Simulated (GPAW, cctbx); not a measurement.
# ScAl: what bonding does to one electron reflection, worked out

ScAl, Pm-3m (no. 221), a = 3.3764 Å, b = 3.3764 Å, c = 3.3764 Å, α = 90.00°, β = 90.00°, γ = 90.00°.

| atom | mult. | x | y | z |
| --- | --- | --- | --- | --- |
| Sc1 | 1 | 0 | 0 | 0 |
| Al1 | 1 | 1/2 | 1/2 | 1/2 |

The structure was built from the caesium chloride structure type, with a starting volume within about 10 % of a database entry's, and then relaxed; it need not be the stable form.

A DFT run (GPAW, PBE, 450 eV, 7×7×7 k-points, Fermi–Dirac width 0.1 eV) gives the static X-ray structure factor of 111 as 5.263 e for the conventional cell; superposed free atoms give 5.166 e. **Problem.** Find the Fourier component V of the crystal potential and the two-beam extinction distance at 300 kV in both cases.

## 1. Geometry

The cell volume is Ω = 38.49 Å³ and d(111) = 1.9494 Å, so g = 1/d = 0.5130 Å⁻¹.

## 2. The nuclei

Electrons feel nuclei as well as electrons, so the nuclear charges are summed with the same phases.

Phase sums Σ exp(2πi h·x), turned so that the total is real and positive: Sc +1.000, Al -1.000. Then F_Z = 21 × (+1.000) + 13 × (-1.000) = 8.00 e. The electron term has the same sign for this reflection.

## 3. Mott–Bethe

Poisson's equation, term by term, gives V = (e/4πε₀)(F_Z − F)/(πΩg²), with e/4πε₀ = 14.3996 V Å.

The prefactor is 14.3996 × 1.9494²/(π × 38.49) = 0.45252 V per electron. Free atoms: (8.00 − 5.166) × 0.45252 = 1.282 V. Crystal: (8.00 − 5.263) × 0.45252 = 1.239 V. F changes by +1.88 % and V by -3.4 %: the same 0.10 e is measured against F_Z − F = 2.8 e in place of F = 5.2 e.

## 4. Extinction distance

In the two-beam case ξ = 1/(λU) with U = 2γm₀eV/h², that is ξ = 150.41 V Å²/(γλV).

At 300 kV, λ = 0.01969 Å and γ = 1.5871. Free atoms: ξ = 3754 Å. Crystal: ξ = 3887 Å. The thickness fringes go as sin²(πt/ξ), so the two patterns slip by a quarter of a period when t|1/ξ₁ − 1/ξ₀| = 1/4, at t ≈ 2742 nm, thicker than usual samples. Thermal motion, absorption and many-beam coupling, left out here, change a real pattern.

## 5. Answer

V(111) is 1.24 V against 1.28 V, and ξ is 3887 against 3754 Å. Limits: static atoms, two beams.

Wall times of the underlying runs (ScAl), on shared hosts:

| program | run | level | atoms | k-mesh | cutoff | hardware | wall time |
| --- | --- | --- | --- | --- | --- | --- | --- |
| GPAW | relaxation | PBE | 2 | 6×6×6 | 570 eV | 4 MPI ranks of Arm Neoverse V1 | 9.2 s |
| GPAW | SCF and density | PBE | 2 | 7×7×7 | 450 eV | 4 MPI ranks of Arm Neoverse V1 | 5 s |
| cctbx | structure factors | – | – | – | – | 1 thread of Arm Neoverse V1 | 0.67 s |

Each time is that of one step. Some steps read the files of earlier runs, which need not all be listed here.
